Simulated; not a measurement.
## Minibands of ZnS/BeTe superlattices

Aim: gap, minibands and decay constants of ZnS/BeTe superlattices of several periods. The crystals are ZnS zinc blende(111) and BeTe zinc blende(111), on a common net of side 4.002 Å (+3.9 % and +0.0 % against typed lattice constants near PBE's). Layer spacings come from each crystal relaxed along the normal on that net, and the joins take bond lengths estimated from both crystals. The stacks are then relaxed. The first steps treat the bulk crystals alone. r2SCAN has lattice constants of its own, so the true strain differs.

Program: an electronic-structure code. Level of theory: r2SCAN DFT, plane waves, PAW files, in the first sound run; inputs show where later runs differ. Results are calculated unless marked as measured.

Most raw output is cut from this account.

**1. The starting structure**

Symmetry: R3m, No. 160, trigonal system. Conventional cell: a = 4.002 Å, b = 4.002 Å, c = 9.185 Å, α = 90.00°, β = 90.00°, γ = 120.00°. Nearest to Zn lie 4 S at 2.30 to 2.43 Å. Nearest to S lie 4 Zn at 2.30 to 2.43 Å. Farther neighbours and most contacts between anions are not listed.

**2. Relaxing along the normal, strain 0.0385, crystal ZnS zinc blende(111)**

The crystal is held to the common net and relaxed along the normal.

Input file input.yaml:

```yaml
crystal:
  lattice:
    - [4.002, 0.0, 0.0]
    - [-2.001, 3.4658336659, 0.0]
    - [0.0, 0.0, 9.1854501667]
  atoms:
    - { symbol: Zn, position: [0.0, 0.0, 0.0] }
    - { symbol: S, position: [0.0, 0.0, 0.25] }
    - { symbol: Zn, position: [0.3333333333, 0.6666666667, 0.3333333333] }
    - { symbol: S, position: [0.3333333333, 0.6666666667, 0.5833333333] }
    - { symbol: Zn, position: [0.6666666667, 0.3333333333, 0.6666666667] }
    - { symbol: S, position: [0.6666666667, 0.3333333333, 0.9166666667] }
kpoints:
  mp_grid: { grid: [8, 8, 4] }
scf:
  occupations: { method: fixed }
  max_iter: 120
hamiltonian:
  xc: r2scan
output: {}
relax:
  f_tol: 0.01
  max_steps: 40
  cell: { fix: [a, b, angles] }
```

Launch:

```
dft run input.yaml --threads 4 --pin off --max-ram 10240MiB --backend cpu --events-out ev --progress --plain --runs-dir out
```

Run time: 21 s. Hardware: 4 threads of Intel Xeon Platinum 8488C (Sapphire Rapids), shared host; peak memory 0.76 GiB.

Step by step:

| step | energy less that of the first step (eV) | largest force component (eV/Å) | pressure (GPa) | volume (Å³) |
| --- | --- | --- | --- | --- |
| 1 | 0.0000 | 0.3336 | -4.93 | 127.40 |
| 2 | -0.0248 | 0.2045 | -4.40 | 125.87 |
| 3 | -0.0351 | 0.0122 | -4.70 | 125.92 |
| 4 | -0.0352 | 0.0004 | -4.61 | 125.76 |
| 5* | -0.0349 | 0.0004 | -4.61 | 125.76 |

Relaxation steps marked * repeat the geometry before them on a plane-wave basis chosen anew for their cell, so energy and pressure can jump there.

Forces are held to the 18 operations that the run works with; a distortion that breaks them can't arise in this run.

| conventional cell, symmetrised | before | after | change |
| --- | --- | --- | --- |
| a (Å) | 4.002 | 4.002 | -0.0 % |
| b (Å) | 4.002 | 4.002 | -0.0 % |
| c (Å) | 9.185 | 9.067 | -1.3 % |
| volume (Å³/atom) | 21.23 | 20.96 | -1.3 % |

The atoms that moved most (Å, as changes of fractional coordinates times the final cell):

| atom | dx | dy | dz | length |
| --- | --- | --- | --- | --- |
| S2 | 0.000 | 0.000 | 0.036 | 0.036 |
| S4 | 0.000 | 0.000 | 0.036 | 0.036 |
| Zn3 | 0.000 | 0.000 | -0.036 | 0.036 |
| Zn1 | 0.000 | 0.000 | -0.036 | 0.036 |
| Zn5 | 0.000 | 0.000 | -0.036 | 0.036 |
| S6 | 0.000 | 0.000 | 0.036 | 0.036 |

The relaxed structure:

```xyz
6
Lattice="4.0020 0.0000 0.0000 -2.0010 3.4658 0.0000 0.0000 0.0000 9.0669" Properties=species:S:1:pos:R:3 pbc="T T T"
Zn    0.0000    0.0000   -0.0362
S     0.0000    0.0000    2.3029
Zn    0.0000    2.3106    2.9861
S     0.0000    2.3106    5.3252
Zn    2.0010    1.1553    6.0084
S     2.0010    1.1553    8.3475
```

This step gave:

```yaml
free_energy: -12700.0777 eV
fermi_energy: 4.939 eV
pressure: -4.612 GPa
```

The relaxation ends with a largest force component of 4.4e-4 eV/Å.

**3. The bulk crystal and its band edges, strain 0.0385, crystal ZnS zinc blende(111)**

The band edges of this cell are searched, off the mesh as well.

Input file input.yaml:

```yaml
crystal:
  lattice:
    - [4.002, 0.0, 0.0]
    - [-2.001, 3.4658336659, 0.0]
    - [0.0, 0.0, 9.0669276563]
  atoms:
    - { symbol: Zn, position: [0.0, 0.0, -0.0039913742] }
    - { symbol: S, position: [0.0, 0.0, 0.2539913742] }
    - { symbol: Zn, position: [0.3333333333, 0.6666666667, 0.3293419591] }
    - { symbol: S, position: [0.3333333333, 0.6666666667, 0.5873247076] }
    - { symbol: Zn, position: [0.6666666667, 0.3333333333, 0.6626752924] }
    - { symbol: S, position: [0.6666666667, 0.3333333333, 0.9206580409] }
kpoints:
  mp_grid: { grid: [8, 8, 4] }
  band_path: { path: [VBM, CBM], npoints: 24 }
scf:
  occupations: { method: fixed }
  max_iter: 120
hamiltonian:
  xc: r2scan
output:
  eigenvalues: true
checkpoint:
  write: ZnS.run
  compress: false
  write_wavefunctions: false
```

Run time: 13 s. Hardware: 4 threads; peak memory 0.73 GiB.

Numbers from this step:

| Item | Value |
| --- | --- |
| gap on the k-mesh | 2.111 eV |
| gap on path | 2.111 eV, by band count; negative where bands overlap |
| edge places on path | 0, 0 1/A along the path |

Levels at VBM (eV): -6.48, -6.48, -6.46, -6.38, -6.38, -6.38, -6.38, -6.26, -6.26, -6.01, -6.01, -6.00, -6.00, -6.00, -6.00, -3.70, -3.70, -1.03, -1.03, -1.03, -1.03, -0.30, -0.30, 0.00, 2.11, 3.15, 3.15, 6.42, 6.42, 7.00.

The searched edges give 2.11 eV, as on the mesh.

**4. Relaxing along the normal, strain -0.0001, crystal BeTe zinc blende(111)**

System of this step: BeTe. The structure is cubic, space group F-43m (No. 216). The conventional cell has a = 5.660 Å, b = 5.660 Å, c = 5.660 Å, α = 90.00°, β = 90.00°, γ = 90.00°. Nearest to Be lie 4 Te at 2.45 Å. Nearest to Te lie 4 Be at 2.45 Å. Farther neighbours and most contacts between anions are not listed.

Input file input.yaml:

```yaml
crystal:
  lattice:
    - [4.002, 0.0, 0.0]
    - [-2.001, 3.4658336659, 0.0]
    - [0.0, 0.0, 9.803792305]
  atoms:
    - { symbol: Be, position: [0.0, 0.0, 0.0] }
    - { symbol: Te, position: [0.0, 0.0, 0.25] }
    - { symbol: Be, position: [0.3333333333, 0.6666666667, 0.3333333333] }
    - { symbol: Te, position: [0.3333333333, 0.6666666667, 0.5833333333] }
    - { symbol: Be, position: [0.6666666667, 0.3333333333, 0.6666666667] }
    - { symbol: Te, position: [0.6666666667, 0.3333333333, 0.9166666667] }
kpoints:
  mp_grid: { grid: [8, 8, 4] }
scf:
  occupations: { method: fixed }
  max_iter: 120
hamiltonian:
  xc: r2scan
output: {}
relax:
  f_tol: 0.01
  max_steps: 40
  cell: { fix: [a, b, angles] }
```

The job ended after 15 s (4 threads; peak memory 0.76 GiB; 56 s of CPU time).

Little changed from the start: no atom moved by 0.005 Å and no cell edge by 0.1 %.

This step gave:

```yaml
free_energy: -21267.2689 eV
fermi_energy: 7.062 eV
pressure: -0.04117 GPa
```

**5. Band edges, strain -0.0001, crystal BeTe zinc blende(111)**

The band edges of the next crystal.

Input file input.yaml:

```yaml
crystal:
  lattice:
    - [4.002, 0.0, 0.0]
    - [-2.001, 3.4658336659, 0.0]
    - [0.0, 0.0, 9.7964710474]
  atoms:
    - { symbol: Be, position: [0.0, 0.0, -3.47043e-05] }
    - { symbol: Te, position: [0.0, 0.0, 0.2500347043] }
    - { symbol: Be, position: [0.3333333333, 0.6666666667, 0.3332986291] }
    - { symbol: Te, position: [0.3333333333, 0.6666666667, 0.5833680376] }
    - { symbol: Be, position: [0.6666666667, 0.3333333333, 0.6666319624] }
    - { symbol: Te, position: [0.6666666667, 0.3333333333, 0.9167013709] }
kpoints:
  mp_grid: { grid: [8, 8, 4] }
  band_path: { path: [VBM, CBM], npoints: 24 }
scf:
  occupations: { method: fixed }
  max_iter: 120
hamiltonian:
  xc: r2scan
output:
  eigenvalues: true
checkpoint:
  write: BeTe.run
  compress: false
  write_wavefunctions: false
```

It took 17 s on 4 threads; peak memory 0.75 GiB; 67 s of CPU time.

Numbers from this step:

```
gap on the k-mesh   : 2.373 eV
gap on path         : 2.373 eV, by band count; negative where bands overlap
edge places on path : 0, 0.9064 1/A along the path
```

Electronic bands along the path, in eV, zero at the Fermi level (highest filled level under fixed occupations); v1 is the highest filled band, c1 the lowest empty one:

| point | v4 | v3 | v2 | v1 | c1 | c2 | c3 | c4 |
| --- | --- | --- | --- | --- | --- | --- | --- | --- |
| VBM | -0.93 | -0.01 | -0.01 | 0.00 | 3.62 | 3.62 | 4.03 | 4.03 |
| halfway | -2.08 | -1.22 | -0.96 | -0.73 | 3.24 | 4.02 | 4.19 | 4.63 |
| CBM | -2.32 | -2.32 | -1.65 | -1.65 | 2.37 | 3.01 | 3.84 | 3.84 |

The searched edges give 2.37 eV, as on the mesh.

**6. Relaxation, stack ZnS 8 / BeTe 4, atomic layers of each crystal 8×4**

System of this step: ZnS (8) / BeTe (4). The cell holds 12 atoms: 4 S, 4 Zn, 2 Te and 2 Be. Cell: a = 4.002 Å, b = 4.002 Å, c = 18.620 Å, α = 90.0°, β = 90.0°, γ = 120.0°. Regions: 0: ZnS, 8 atoms (4 S and 4 Zn); 1: BeTe, 4 atoms (2 Te and 2 Be). The structure's axis is c.

The stack is relaxed at a fixed cell, since the spacings at the joins were only estimated. The total length stays as laid.

Input file input.yaml:

```yaml
crystal:
  lattice:
    - [4.002, 0.0, 0.0]
    - [-2.001, 3.4658336659, 0.0]
    - [0.0, 0.0, 18.6202175733]
  atoms:
    - { symbol: S, position: [0.0, 0.0, 0.0] }
    - { symbol: Zn, position: [0.3333333333, 0.6666666667, 0.0366912094] }
    - { symbol: S, position: [0.3333333333, 0.6666666667, 0.1623133138] }
    - { symbol: Zn, position: [0.6666666667, 0.3333333333, 0.1990045232] }
    - { symbol: S, position: [0.6666666667, 0.3333333333, 0.3246266277] }
    - { symbol: Zn, position: [0.0, 0.0, 0.3613178371] }
    - { symbol: S, position: [0.0, 0.0, 0.4869399415] }
    - { symbol: Zn, position: [0.3333333333, 0.6666666667, 0.5236311509] }
    - { symbol: Te, position: [0.3333333333, 0.6666666667, 0.6680684706] }
    - { symbol: Be, position: [0.6666666667, 0.3333333333, 0.7118752965] }
    - { symbol: Te, position: [0.6666666667, 0.3333333333, 0.8434418429] }
    - { symbol: Be, position: [0.0, 0.0, 0.8872486688] }
kpoints:
  mp_grid: { grid: [8, 8, 2] }
scf:
  occupations: { method: fixed }
  max_iter: 120
hamiltonian:
  xc: r2scan
output:
  eigenvalues: false
  forces: true
relax:
  f_tol: 0.02
  max_steps: 40
```

Elapsed: 43 s, on 4 threads; peak memory 1.4 GiB; 2.8 min of CPU time.

Step by step:

| step | energy less that of the first step (eV) | largest force component (eV/Å) |
| --- | --- | --- |
| 1 | 0.0000 | 0.1942 |
| 2 | 0.0060 | 0.3018 |
| 3 | -0.0074 | 0.0400 |
| 4 | -0.0075 | 0.0313 |
| 5 | -0.0077 | 0.0093 |

Relaxation step 2 was tried and not accepted.

Forces are held to the 6 operations that the run works with; a distortion that breaks them can't arise in this run.

The atoms that moved most (Å):

| atom | dx | dy | dz | length |
| --- | --- | --- | --- | --- |
| Te11 | 0.000 | 0.000 | -0.028 | 0.028 |
| Zn8 | 0.000 | 0.000 | 0.025 | 0.025 |
| Be10 | 0.000 | 0.000 | -0.025 | 0.025 |
| Te9 | 0.000 | 0.000 | -0.021 | 0.021 |
| Zn6 | 0.000 | 0.000 | 0.013 | 0.013 |
| Zn4 | 0.000 | 0.000 | 0.010 | 0.010 |
| S7 | 0.000 | 0.000 | 0.010 | 0.010 |
| S5 | 0.000 | 0.000 | 0.007 | 0.007 |

Numbers from this step:

| Quantity | Value |
| --- | --- |
| free energy | -31111.7687 eV |
| Fermi energy | 6.144 eV |

The largest force component on a free atom ends at 0.0093 eV/Å.

**7. Band edges of the superlattice, atomic layers of each crystal 8×4**

The band edges of this cell are searched, off the mesh as well. The next step's energy window follows from its gap.

Input file input.yaml:

```yaml
crystal:
  lattice:
    - [4.002, 0.0, 0.0]
    - [-2.001, 3.4658336659, 0.0]
    - [0.0, 0.0, 18.6202175733]
  atoms:
    - { symbol: S, position: [0.0, 0.0, -0.0003048799] }
    - { symbol: Zn, position: [0.3333333333, 0.6666666667, 0.0369849806] }
    - { symbol: S, position: [0.3333333333, 0.6666666667, 0.1624478523] }
    - { symbol: Zn, position: [0.6666666667, 0.3333333333, 0.1995620287] }
    - { symbol: S, position: [0.6666666667, 0.3333333333, 0.3249834401] }
    - { symbol: Zn, position: [0.0, 0.0, 0.3620088691] }
    - { symbol: S, position: [0.0, 0.0, 0.487486366] }
    - { symbol: Zn, position: [0.3333333333, 0.6666666667, 0.5249696756] }
    - { symbol: Te, position: [0.3333333333, 0.6666666667, 0.6669507786] }
    - { symbol: Be, position: [0.6666666667, 0.3333333333, 0.7105577094] }
    - { symbol: Te, position: [0.6666666667, 0.3333333333, 0.8419365146] }
    - { symbol: Be, position: [0.0, 0.0, 0.8875755473] }
kpoints:
  mp_grid: { grid: [8, 8, 2] }
  band_path: { path: [VBM, CBM], npoints: 24 }
scf:
  occupations: { method: fixed }
  max_iter: 120
hamiltonian:
  xc: r2scan
output:
  eigenvalues: true
  write_potential: true
  write_density: true
  volumetric_format: npy
  elf: true
```

Run time: 63 s. Hardware: 4 threads; peak memory 1.6 GiB.

Numbers from this step:

```yaml
gap_on_the_k_mesh: 1.547 eV
gap_on_path: 1.547 eV, by band count; negative where bands overlap
edge_places_on_path: 0, 0 1/A along the path
```

Levels at VBM (eV): -7.30, -7.30, -7.29, -7.25, -7.25, -7.22, -7.21, -7.21, -7.17, -7.17, -7.09, -6.89, -6.89, -6.85, -6.85, -6.82, -6.82, -6.80, -6.80, -6.76, -5.79, -4.65, -4.35, -2.41, -2.15, -2.05, -2.05, -1.84, -1.84, -1.56, -1.56, -1.25, -1.25, -0.61, -0.61, -0.54, 0.00, 0.00, 1.55, 2.18.

Electrostatic potential energy in the ca plane at fractional y = 0.333, with atoms of Zn and S and Be and Te within 0.2 Å of it. With pseudopotentials it is smooth inside the atoms' cores, unlike the true potential.

Values in eV, 5 rows by 16 columns, each cell a mean:
```
  9  10   3  -6   4  -6   9  10   9  10   7  -1   4  -4   4  10
 10  10  -8 -26 -10 -24   8  11  10  10   4 -25  -3   9   0  10
  9  10   2  -9   2  -9   9  10  10  10   7  -3   3  -3   3  10
  6   9   8   8  10   7   8   8   6   9   5   7  10   7   8   9
  6   9   8   9  10   7   8   8   6   9   4   7  10   8   8   8
```
Columns run along c (18.6 Å; values clipped at the 3rd and 97th percentile), rows up along a (4.0 Å). Atoms in or near the plane, at fractional coordinates: Zn at (0.20, 0.67), S at (0.32, 0.67), Be at (0.71, 0.67), Te at (0.84, 0.67).

ELF in the ca plane at fractional y = 0.333, with atoms of Zn and S and Be and Te within 0.2 Å of it. It is the smooth field of the valence electrons, not physical close to the nuclei.

Ten even steps from '0' (0.00) to '9' (0.85), each cell a mean:
```
33100233211268996201233210136887436766784013
00000111001499799510000000013552278632465100
00000011001496059710000000001200299400256200
00000011001497379610000000002310289510266100
11000121111389998400111100024775368644675101
54201254321147874101454210246887424677873124
75211478741002221114786321367777410245541257
85211578751000111115786321366677400023321268
74211467631024432113676311357787411467752146
```
Columns run along c (18.6 Å), rows up along a (4.0 Å). Atoms in or near the plane, at fractional coordinates: Zn at (0.20, 0.67), S at (0.32, 0.67), Be at (0.71, 0.67), Te at (0.84, 0.67).

Valence density in the ca plane at fractional y = 0.333, with atoms of Zn and S and Be and Te within 0.2 Å of it. It is the smooth field of the valence electrons, not physical close to the nuclei.

Values in e/Å³, 5 rows by 16 columns, each cell a mean:
```
 0  0  0  1  0  1  0  0  0  0  0  0  0  2  0  0
 0  0  1 13  1  1  0  0  0  0  0  0  1 10  1  0
 0  0  0  1  0  1  0  0  0  0  0  0  0  2  0  0
 0  0  0  0  0  0  0  0  0  0  0  0  0  0  0  0
 0  0  0  0  0  0  0  0  0  0  0  0  0  0  0  0
```
Columns run along c (18.6 Å), rows up along a (4.0 Å). Atoms in or near the plane, at fractional coordinates: Zn at (0.20, 0.67), S at (0.32, 0.67), Be at (0.71, 0.67), Te at (0.84, 0.67).

The searched edges give 1.55 eV, as on the mesh.

**8. Minibands and complex bands along the stacking, atomic layers of each crystal 8×4, gap between the searched band edges 1.54652 eV**

This step: r2SCAN DFT, plane waves, PAW files; complex bands by layer matching along the plane's normal.

The whole cell is now the period, so open channels are minibands and Im kz is the decay through the stack.

Edit input.yaml of step 7 so:

```diff
@@ -20,3 +20,2 @@
   mp_grid: { grid: [8, 8, 2] }
-  band_path: { path: [VBM, CBM], npoints: 24 }
 scf:
@@ -28,5 +27,6 @@
   eigenvalues: true
-  write_potential: true
-  write_density: true
-  volumetric_format: npy
-  elf: true
+  transmission:
+    leads: [[0, 0]]
+    kpoints: [[0.0, 0.0], [0.5, 0.0]]
+    e_range: [-1.5, 3.05]
+    de: 0.06
```

Elapsed: 43 s, on 4 threads; peak memory 1.5 GiB; 2.8 min of CPU time.

Numbers from this step:

```yaml
decay_constant_at_the_filling_level_zone_centre: 0.1499 Å⁻¹
decay_constant_at_the_filling_level_slowest_listed_point: 0.1499 Å⁻¹
```

Lower lead, k parallel (0, 0); values up to 0.9679 1/Å, a degenerate pair printed once or twice; energies at which all values exceed this have no row. Table of Im kz of the slowest decaying states by energy, zero at the highest filled level on the SCF mesh:

| energy (eV) | decay 1 (Å⁻¹) | decay 2 (Å⁻¹) | decay 3 (Å⁻¹) | decay 4 (Å⁻¹) |
| --- | --- | --- | --- | --- |
| -1.5000 | 0.169 | - | - | - |
| -1.2600 | 0.0324 | 0.0726 | - | - |
| -1.0200 | 0.0325 | 0.269 | - | - |
| -0.7800 | 0.272 | - | - | - |
| -0.4800 | 0.0496 | 0.270 | - | - |
| -0.2400 | 0.105 | 0.311 | - | - |
| 0.0000 | 0.0217 | 0.131 | - | - |
| 0.2400 | 0.146 | 0.377 | - | - |
| 0.4800 | 0.152 | 0.431 | - | - |
| 0.7200 | 0.151 | 0.463 | - | - |
| 1.0200 | 0.138 | 0.488 | 0.925 | - |
| 1.2600 | 0.113 | 0.501 | 0.881 | - |
| 1.5000 | 0.0503 | 0.508 | 0.841 | - |
| 1.7400 | 0.511 | 0.837 | - | - |
| 1.9800 | 0.0261 | 0.511 | 0.684 | 0.959 |
| 2.2200 | 0.0782 | 0.378 | 0.507 | 0.934 |
| 2.5200 | 0.137 | 0.476 | 0.498 | 0.900 |
| 2.7600 | 0.184 | 0.487 | 0.487 | 0.872 |
| 3.0000 | 0.217 | 0.463 | 0.473 | 0.843 |

Lower lead, k parallel (0.5, 0); values up to 0.9679 1/Å, a degenerate pair printed once or twice; energies at which all values exceed this have no row. Im kz of the slowest decaying states against energy, zero at the highest filled level on the SCF mesh:

| energy (eV) | decay 1 (Å⁻¹) | decay 2 (Å⁻¹) | decay 3 (Å⁻¹) | decay 4 (Å⁻¹) |
| --- | --- | --- | --- | --- |
| -1.5000 | 0.0390 | 0.197 | 0.303 | - |
| -1.2600 | 0.0584 | 0.188 | 0.317 | - |
| -1.0200 | 0.146 | 0.245 | 0.328 | - |
| -0.7800 | 0.188 | 0.327 | 0.335 | - |
| -0.4800 | 0.221 | 0.341 | 0.385 | 0.942 |
| -0.2400 | 0.239 | 0.342 | 0.416 | 0.905 |
| 0.0000 | 0.252 | 0.342 | 0.439 | 0.868 |
| 0.2400 | 0.261 | 0.339 | 0.458 | 0.829 |
| 0.4800 | 0.266 | 0.335 | 0.471 | 0.789 |
| 0.7200 | 0.267 | 0.328 | 0.481 | 0.747 |
| 1.0200 | 0.265 | 0.317 | 0.490 | 0.692 |
| 1.2600 | 0.260 | 0.305 | 0.494 | 0.644 |
| 1.5000 | 0.252 | 0.291 | 0.495 | 0.594 |
| 1.7400 | 0.241 | 0.272 | 0.495 | 0.539 |
| 1.9800 | 0.225 | 0.248 | 0.478 | 0.493 |
| 2.2200 | 0.209 | 0.410 | 0.488 | - |
| 2.5200 | 0.123 | 0.161 | 0.317 | 0.480 |
| 2.7600 | 0.0567 | 0.107 | 0.247 | 0.472 |
| 3.0000 | 0.0488 | 0.188 | 0.462 | - |

At the listed wavevectors the last open channel is at -0.54 eV and the next at +1.56 eV on the grid, wider than the gap, since narrow bands can fall between grid energies. At +0.78 eV, the grid energy nearest the filling level (the middle of the gap on the SCF mesh), the slowest state at the listed wavevectors decays with κ = 0.150 Å⁻¹, its amplitude falling by e over 6.7 Å.

(Continued in part 2 of 2.)

[Logs are printed without paths, hosts, clocks, repeated set-up lines and the standing remarks that a program may print on its own settings, such as how far it seeks lower states.]

[Hosts, paths, dates, database ids (printed as entryN), source tags and the programs' standing remarks are cut or masked in the printed files.]
